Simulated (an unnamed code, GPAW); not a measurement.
# Sc/Cu(100): simulated STM images, part 3 of 4

What would a tunnelling microscope show on Sc/Cu(100)?

GPAW 26.7.0 and the unnamed code; unnamed-code plane waves; slab in vacuum with a dipole correction, relaxation (the session's first sound run).

So far, lower work function (eV): step 2 (relaxation, PBE) 4.51; step 3 (the slab's potential, PBE, GPAW) 4.49.

### Step 4. A second plane-wave code

A second program with its own datasets checks the number independently.

This step: unnamed-code plane waves; slab in vacuum with a dipole correction (unnamed code).

input.yaml reads:

```yaml
crystal:
  lattice:
    - [5.1053109602, 0.0, 0.0]
    - [0.0, 5.1053109602, 0.0]
    - [0.0, 0.0, 24.586]
  atoms:
    - { symbol: Cu, position: [0.25, 0.25, 0.3253884324] }
    - { symbol: Cu, position: [0.0, 0.0, 0.3988041975] }
    - { symbol: Cu, position: [0.25, 0.25, 0.4722199626] }
    - { symbol: Cu, position: [0.0, 0.0, 0.5387651369] }
    - { symbol: Cu, position: [0.25, 0.75, 0.3253884324] }
    - { symbol: Cu, position: [0.0, 0.5, 0.3988041975] }
    - { symbol: Cu, position: [0.25, 0.75, 0.4722199626] }
    - { symbol: Cu, position: [0.0, 0.5, 0.5748478835] }
    - { symbol: Cu, position: [0.75, 0.25, 0.3253884324] }
    - { symbol: Cu, position: [0.5, 0.0, 0.3988041975] }
    - { symbol: Cu, position: [0.75, 0.25, 0.4722199626] }
    - { symbol: Cu, position: [0.5, 0.0, 0.5748478835] }
    - { symbol: Cu, position: [0.75, 0.75, 0.3253884324] }
    - { symbol: Cu, position: [0.5, 0.5, 0.3988041975] }
    - { symbol: Cu, position: [0.75, 0.75, 0.4722199626] }
    - { symbol: Cu, position: [0.5, 0.5, 0.5387651369] }
    - { symbol: Sc, position: [0.0, 0.0, 0.63625222] }
    - { symbol: Sc, position: [0.5, 0.5, 0.63625222] }
kpoints:
  mp_grid: { grid: [6, 6, 1] }
hamiltonian:
  xc: pbe
scf:
  occupations: { method: fermi_dirac, width: 0.1 }
efield:
  axis: 3
  dipole_correction: true
  ramp_width: 0.05
output:
  forces: true
  band_densities:
    - { e_range: [-2.0, 0] }
    - { e_range: [-1.0, 0] }
    - { e_range: [0, 1.5] }
  write_potential: true
  write_density: true
  volumetric_format: npy
```

Command:

```console
$ dft run input.yaml --threads 4 --pin off --max-ram 8192MiB --backend cpu --events-out ev --progress --plain --runs-dir out
```

Numbers of over 12 decimals in the logs are rounded to 6 here.

What it wrote:

```text
[...]
Crystal: 18 atoms, lattice volume = 640.814 Å³
Basis set: ecut = 420 eV, 12459 PW (Γ), exchange–correlation on 72×72×360 points (8 copies of the dense FFT grid, shifted against one another)
Bands: 196, of which v1, the nominal top of the filled ones, is band 163 counted from 1 (162 counted from 0)
Symmetry: 16 space group operations
[...]
k-points: 10 of 36
[...]
SCF iter   1: F=—  HF=-110269.064409 eV  |F-HF|=—  |Δ(HF+E_count)|=         —  Δρ=2.72e-3  dr2=7.24e-2  ethr=1.77e-3  p=0.213 e·Å  D=6.00e-2 V/Å  ΔV_dip=-1.48 eV  dr2_dipole=6.74e-4  V_vac-E_F(+/−)=3.01/4.49 eV  ⟨swp⟩=6.7  Hψ=7752  notcnv=0  defer=50
[...]
SCF iter  12: F=-110269.077223 eV  HF=-110269.077223 eV  |F-HF|=9.28e-8  |Δ(HF+E_count)|=   4.43e-7  Δρ=2.56e-6  dr2=4.87e-8  ethr=3.07e-11  p=0.188 e·Å  D=5.31e-2 V/Å  ΔV_dip=-1.31 eV  dr2_dipole=9.04e-10  V_vac-E_F(+/−)=3.20/4.51 eV  ⟨swp⟩=22.6  Hψ=17247  notcnv=0
SCF 1 converged in 12 iterations: F = -110269.077223 eV  dr2 = 4.87e-8
[...]
SCF converged after 12 iterations
Free energy (F): -110269.077223 eV
[...]
Internal energy: -110268.768388 eV  (E = F + TS)
E sigma→0 (E₀):  -110268.922805 eV
Entropy (-TS):   -0.308835 eV (-17.157 meV/atom)
Fermi energy:    3.347503 eV
Dipole field:    D = 0.053105 V/Å  (p = 0.188064 e·Å, saw-weighted, corrected)
Work function:   Φ+ = 3.2009 eV   Φ− = 4.5065 eV
[...]
--- Forces (eV/Å), atoms counted from 1 ---
  atom   1  Cu     0.00000000    -0.00000000     0.11634874
  atom   2  Cu    -0.00000000     0.00000000    -0.16238775
  atom   3  Cu     0.00000000    -0.00000000     0.05233667
  atom   4  Cu    -0.00000000    -0.00000000    -0.00666982
  atom   5  Cu     0.00000000    -0.00000000     0.11634874
  atom   6  Cu    -0.00000000     0.00000000    -0.16890828
  atom   7  Cu     0.00000000    -0.00000000     0.05233667
  atom   8  Cu     0.00000000    -0.00000000     0.00169302
  atom   9  Cu     0.00000000    -0.00000000     0.11634874
  atom  10  Cu    -0.00000000     0.00000000    -0.16890828
  atom  11  Cu     0.00000000    -0.00000000     0.05233667
  atom  12  Cu     0.00000000    -0.00000000     0.00169302
  atom  13  Cu     0.00000000    -0.00000000     0.11634874
  atom  14  Cu    -0.00000000     0.00000000    -0.16238775
  atom  15  Cu     0.00000000    -0.00000000     0.05233667
  atom  16  Cu    -0.00000000    -0.00000000    -0.00666982
  atom  17  Sc    -0.00000000    -0.00000000    -0.00114606
  atom  18  Sc    -0.00000000    -0.00000000    -0.00114606
  max |Σ_I F_I| component: 9.61e-5 eV/Å
--- Band table (eV; the first three rows and the last of 10) ---
  k-point 0: bands = [... 159 lower, 2.6230, 3.0943, 3.0943, 3.1744, 3.1748, 3.3102, 3.3208, 3.5311, ... 29 higher]
  k-point 1: bands = [... 159 lower, 2.8434, 2.9012, 3.2451, 3.2579, 3.3346, 3.5782, 3.6003, 3.6416, ... 29 higher]
  k-point 2: bands = [... 159 lower, 2.9904, 3.2198, 3.4196, 3.5137, 3.7455, 3.7477, 3.8489, 3.8715, ... 29 higher]
  k-point 9: bands = [... 159 lower, 1.9351, 2.7396, 2.7396, 2.9178, 2.9178, 3.5428, 3.5428, 3.6340, ... 29 higher]
--- Band densities, each state counted as filled ---
  window                                       electrons  max residual (eV)  cut levels
  e_range: [-2, 0]                             47.388889             4.4e-9           0
  e_range: [-1, 0]                              8.277778             4.4e-9           0
  e_range: [0, 1.5]                            19.888889             4.4e-4           0
```

The job ended after 27 s (4 threads of Intel Xeon 6975P-C (Granite Rapids), shared host; peak memory 2.9 GiB; 1.8 min of CPU time).

The column dr2 measures how far the density is from self-consistency, as an energy; F and HF (Harris–Foulkes) agree once it is small.

This step gave:

| Item | Value |
| --- | --- |
| upper work function | 3.201 eV |
| lower work function | 4.507 eV |
| dipole along the normal | 0.1881 e·Å |
| dipole field | 0.05310 V/Å |
| vacuum level above | 6.548 eV |
| vacuum level below | 7.854 eV |
| corrugation e range -2 0 4 | 0.05431 Å |
| decay e range -2 0 | 0.9320 Å⁻¹ |
| apparent barrier e range -2 0 | 3.309 eV, hbar² kappa² / 2m (holds the in-plane momentum too) |
| corrugation e range -1 0 4 | 0.06510 Å |
| decay e range -1 0 | 0.9098 Å⁻¹ |
| apparent barrier e range -1 0 | 3.154 eV, hbar² kappa² / 2m (holds the in-plane momentum too) |
| corrugation e range 0 1.5 4 | 0.1975 Å |
| decay e range 0 1.5 | 0.8167 Å⁻¹ |
| apparent barrier e range 0 1.5 | 2.541 eV, hbar² kappa² / 2m (holds the in-plane momentum too) |

The electrostatic potential energy of an electron (with the applied field's), less the Fermi level, planar mean oscillates, so the rows of the table below give means over windows of 1.91 Å about each position, cut where the curve ends. Its maxima inside the range that stand out by 2 % of the span (Å: eV): 8.9: -1.85, 10.7: -2.03, 12.6: -2.07, 14.9: -3.67. Its minima: 8.1: -14.3, 9.8: -14.7, 11.6: -14.7, 13.7: -9.11, 15.7: -9.05.

Table of electrostatic potential energy of an electron (with the applied field's), less the Fermi level, planar mean by z; means over each step:

```csv
z (Å),"electrostatic potential energy of an electron (with the applied field's), less the Fermi level, planar mean (eV)"
0.95,4.50
2.86,4.51
4.77,4.48
6.68,1.19
8.59,-8.84
10.50,-9.06
12.41,-7.51
14.32,-6.52
16.23,-3.93
18.14,2.82
20.05,3.19
21.96,3.20
23.87,3.51
```

The valence density, planar mean oscillates, so the rows of the table below give means over windows of 1.64 Å about each position, cut where the curve ends. Its maxima inside the range that stand out by 2 % of the span (Å: e/Å³): 8.1: 3.99, 9.8: 4.07, 11.6: 4.11, 13.2: 2.14, 14.1: 2.11, 15.6: 0.747. Its minima: 8.9: 0.309, 10.7: 0.315, 12.4: 0.307, 13.7: 1.08, 14.9: 0.287.

Valence density, planar mean against z; means over each step:

```
z (Å)  valence density, planar mean (e/Å³)
 4.10                               1.2e-4
 5.74                              0.00775
 7.38                                 1.32
 9.02                                 1.42
10.66                                 1.39
12.30                                 1.50
13.94                                 1.46
15.58                                0.491
17.22                               0.0327
18.86                              0.00175
20.50                               8.1e-5
```

E_range_-2_0. Planar mean of the window's density against height over the top atom:

| height over the top atom (Å) | planar mean of the window's density (e/Å³) |
| --- | --- |
| 1.50 | 0.0160 |
| 1.70 | 0.0123 |
| 1.90 | 0.00931 |
| 2.10 | 0.00688 |
| 2.30 | 0.00499 |
| 2.50 | 0.00357 |
| 2.70 | 0.00253 |
| 2.90 | 0.00177 |
| 3.10 | 0.00124 |
| 3.30 | 8.6e-4 |
| 3.50 | 6.0e-4 |
| 3.70 | 4.1e-4 |
| 3.90 | 2.8e-4 |
| 4.10 | 2.0e-4 |
| 4.30 | 1.3e-4 |
| 4.50 | 9.2e-5 |
| 4.70 | 6.3e-5 |
| 4.90 | 4.3e-5 |
| 5.10 | 2.9e-5 |
| 5.30 | 2.0e-5 |
| 5.50 | 1.4e-5 |
| 5.70 | 9.3e-6 |
| 5.90 | 6.4e-6 |
| 6.10 | 4.3e-6 |
| 6.30 | 2.9e-6 |
| 6.50 | 2.0e-6 |
| 6.70 | 1.4e-6 |
| 6.90 | 9.3e-7 |
| 7.10 | 6.3e-7 |
| 7.30 | 4.3e-7 |

Density over a1 and a2. Constant height 4 Å over the top atom, window e_range_-2_0.

Ten even steps from '_' (2.23 × 1e-4 e/Å³) to '@' (2.46 × 1e-4 e/Å³), each cell a mean:
```
________..::::--==++****##%%%%@@@@@@@@@@@@@@%%%%##****++==--::::..______
____......::----==++****##%%%%%%@@@@@@@@@@%%%%%%##****++==----::......__
......::::----====++****######%%%%%%%%%%%%%%######****++====----::::....
::----------====++++++******##################******++++++====----------
==============++++++++++++**********************++++++++++++============
++++++++++++++++++++++++++++++++==========++++++++++++++++++++++++++++++
######**********++++++======------------------======++++++**********####
%%%%%%######****++++====----::::::::::::::::::----====++++****######%%%%
@@@@%%%%%%####****++==----::::..............::::----==++****####%%%%%%@@
@@@@@@@@%%%%##****++==--::::....__________....::::--==++****##%%%%@@@@@@
@@@@@@@@%%%%####**++==--::....______________....::--==++**####%%%%@@@@@@
@@@@@@@@%%%%##****++==--::::..______________..::::--==++****##%%%%@@@@@@
@@@@@@%%%%%%##****++==----::......______......::----==++****##%%%%%%@@@@
%%%%%%%%######****++====----::::..........::::----====++****######%%%%%%
##########******++++++====----------::----------====++++++******########
************++++++++++++==========================++++++++++++**********
======++++++++++++++++++++++++++++++++++++++++++++++++++++++++++++++====
----------======++++++**********##########**********++++++======--------
::::::::::----====++++****######%%%%%%%%%%######****++++====----::::::::
........::::----==++****####%%%%%%@@@@@@%%%%%%####****++==----::::......
______....::::--==++****##%%%%@@@@@@@@@@@@@@%%%%##****++==--::::....____
________....::--==++**####%%%%@@@@@@@@@@@@@@%%%%####**++==--::....______
```
Columns: a1 from 0 to 0.972; rows upwards: a2 from 0 to 0.972.

Tip height over the top atom over a1 and a2. Constant current at the density 2.354e-04 e/Å^3, window e_range_-2_0.

Values in Å, 12 rows by 16 columns, each cell a mean:
```
3.973 3.976 3.984 3.993 4.003 4.012 4.018 4.022 4.023 4.020 4.015 4.007 3.997 3.988 3.979 3.974
3.982 3.984 3.990 3.996 4.003 4.008 4.013 4.016 4.016 4.014 4.011 4.005 3.999 3.992 3.987 3.983
3.996 3.996 3.998 4.000 4.002 4.003 4.004 4.005 4.005 4.004 4.004 4.002 4.000 3.999 3.997 3.996
4.009 4.008 4.006 4.004 4.000 3.996 3.993 3.991 3.991 3.992 3.995 3.998 4.002 4.005 4.007 4.009
4.019 4.017 4.012 4.006 3.998 3.990 3.984 3.979 3.978 3.981 3.987 3.995 4.003 4.010 4.015 4.018
4.024 4.021 4.015 4.008 3.997 3.987 3.978 3.973 3.972 3.975 3.983 3.993 4.003 4.012 4.019 4.023
4.023 4.020 4.015 4.007 3.997 3.988 3.979 3.974 3.973 3.976 3.984 3.993 4.003 4.012 4.018 4.022
4.016 4.014 4.011 4.005 3.999 3.992 3.987 3.983 3.982 3.984 3.990 3.996 4.003 4.008 4.013 4.016
4.005 4.004 4.004 4.002 4.000 3.999 3.997 3.996 3.996 3.996 3.998 4.000 4.002 4.003 4.004 4.005
3.991 3.992 3.995 3.998 4.002 4.005 4.007 4.009 4.009 4.008 4.006 4.004 4.000 3.996 3.993 3.991
3.978 3.981 3.987 3.995 4.003 4.010 4.015 4.018 4.019 4.017 4.012 4.006 3.998 3.990 3.984 3.979
3.972 3.975 3.983 3.993 4.003 4.012 4.019 4.023 4.024 4.021 4.015 4.008 3.997 3.987 3.978 3.973
```
Columns: a1 from 0 to 0.972; rows upwards: a2 from 0 to 0.972.

E_range_-1_0. Table of planar mean of the window's density by height over the top atom:

height over the top atom (Å), log10 planar mean of the window's density (e/Å³) and a bar from the least value:
```
     1.50       -1.9 ##############################
     1.70       -2.0 #############################
     2.10       -2.3 ############################
     2.30       -2.4 ###########################
     2.70       -2.7 #########################
     2.90       -2.8 ########################
     3.10       -3.0 #######################
     3.50       -3.3 #####################
     3.70       -3.5 ####################
     3.90       -3.6 ###################
     4.30       -3.9 ################
     4.50       -4.1 ###############
     4.90       -4.4 #############
     5.10       -4.6 ############
     5.30       -4.7 ###########
     5.70       -5.1 #########
     5.90       -5.2 ########
     6.10       -5.4 #######
     6.50       -5.7 ####
     6.70       -5.9 ###
     7.10       -6.2 #
     7.30       -6.4
```

Density over a1 and a2. Constant height 4 Å over the top atom, window e_range_-1_0.

Ten even steps from '0' (1.93 × 1e-4 e/Å³) to '9' (2.17 × 1e-4 e/Å³), each cell a mean:
```
000012234567788999999988776543221000
001112334566788899999888766543321110
111223344566778888888887766544332211
333333445556667777777776665554433333
444444555555666666666666655555544444
555555555555555554445555555555555555
777666665554444333333344445556666677
888777666554333222222233345566677788
998887766544322111111122344566778889
999988766543221100000112234566788999
999988776543221000000012234567788999
999988776543221000000012234567788999
999888766543321110001112334566788899
888887766544332211111223344566778888
777776665554433333333333445556667777
666666655555544444444444555555666666
445555555555555555555555555555555554
333344445556666677777666665554444333
222233345566677788888777666554333222
111122344566778889998887766544322111
000112234566788999999988766543221100
000012234567788999999988776543221000
```
Columns: a1 from 0 to 0.972; rows upwards: a2 from 0 to 0.972.

Tip height over the top atom over a1 and a2. Constant current at the density 2.055e-04 e/Å^3, window e_range_-1_0.

Values in Å, 12 rows by 16 columns, each cell a mean:
```
3.967 3.971 3.980 3.992 4.004 4.014 4.021 4.026 4.027 4.024 4.018 4.009 3.997 3.985 3.975 3.968
3.978 3.981 3.987 3.995 4.003 4.010 4.015 4.018 4.019 4.017 4.013 4.007 3.999 3.991 3.984 3.979
3.995 3.996 3.998 4.000 4.002 4.004 4.005 4.005 4.006 4.005 4.005 4.003 4.001 3.999 3.997 3.995
4.011 4.010 4.008 4.004 4.001 3.996 3.992 3.990 3.989 3.991 3.994 3.999 4.003 4.006 4.009 4.010
4.022 4.020 4.015 4.008 3.998 3.989 3.980 3.975 3.974 3.977 3.985 3.994 4.004 4.012 4.018 4.021
4.028 4.025 4.018 4.009 3.997 3.984 3.974 3.967 3.965 3.970 3.979 3.991 4.004 4.014 4.022 4.027
4.027 4.024 4.018 4.009 3.997 3.985 3.975 3.968 3.967 3.971 3.980 3.992 4.004 4.014 4.021 4.026
4.019 4.017 4.013 4.007 3.999 3.991 3.984 3.979 3.978 3.981 3.987 3.995 4.003 4.010 4.015 4.018
4.006 4.005 4.005 4.003 4.001 3.999 3.997 3.995 3.995 3.996 3.998 4.000 4.002 4.004 4.005 4.005
3.989 3.991 3.994 3.999 4.003 4.006 4.009 4.010 4.011 4.010 4.008 4.004 4.001 3.996 3.992 3.990
3.974 3.977 3.985 3.994 4.004 4.012 4.018 4.021 4.022 4.020 4.015 4.008 3.998 3.989 3.980 3.975
3.965 3.970 3.979 3.991 4.004 4.014 4.022 4.027 4.028 4.025 4.018 4.009 3.997 3.984 3.974 3.967
```
Columns: a1 from 0 to 0.972; rows upwards: a2 from 0 to 0.972.

E_range_0_1.5. The planar mean of the window's density by height over the top atom:

height over the top atom (Å), log10 planar mean of the window's density (e/Å³) and a bar from the least value:
```
     1.50       -1.3 ##############################
     1.70       -1.4 #############################
     1.90       -1.5 ############################
     2.10       -1.6 ###########################
     2.30       -1.8 ###########################
     2.50       -1.9 ##########################
     2.70       -2.0 #########################
     2.90       -2.2 ########################
     3.10       -2.3 #######################
     3.30       -2.4 ######################
     3.50       -2.6 ####################
     3.70       -2.7 ###################
     3.90       -2.9 ##################
     4.10       -3.0 #################
     4.30       -3.1 ################
     4.50       -3.3 ###############
     4.70       -3.4 ##############
     4.90       -3.6 #############
     5.10       -3.7 ############
     5.30       -3.9 ###########
     5.50       -4.0 ##########
     5.70       -4.2 #########
     5.90       -4.3 ########
     6.10       -4.5 #######
     6.30       -4.6 ######
     6.50       -4.8 ####
     6.70       -4.9 ###
     6.90       -5.1 ##
     7.10       -5.2 #
     7.30       -5.4
```

Density over a1 and a2. Constant height 4 Å over the top atom, window e_range_0_1.5.

Ten even steps from '0' (0.97 × 1e-3 e/Å³) to '9' (1.33 × 1e-3 e/Å³), each cell a mean:
```
999988766543221000000012234566788999
999887766543321100000112334566778899
888877765544332211111223344556777888
777776665554433332223333445556667777
666666555555444444444444455555566666
444455555555555555555555555555555444
333334445556666667776666665554443333
222223344556677788888777665544332222
111122334566778889998887766543322111
000112234566788999999988766543221100
000011234566788999999988766543211000
000012234566788999999988766543221000
000112334566778899999887766543321100
111223344556777888888877765544332211
223333445556667777777776665554433332
444444455555566666666666555555444444
555555555555555444444455555555555555
776666665554443333333334445556666667
888777665544332222222223344556677788
998887766543322111111122334566778889
999988766543221100000112234566788999
999988766543211000000011234566788999
```
Columns: a1 from 0 to 0.972; rows upwards: a2 from 0 to 0.972.

(Part 3 of 4 ends here.)

[Logs are printed without paths, hosts, clocks, repeated set-up lines and the standing remarks that a program may print on its own settings, such as how far it seeks lower states.]

[Hosts, paths, dates, database ids (printed as entryN), source tags and the programs' standing remarks are cut or masked in the printed files.]
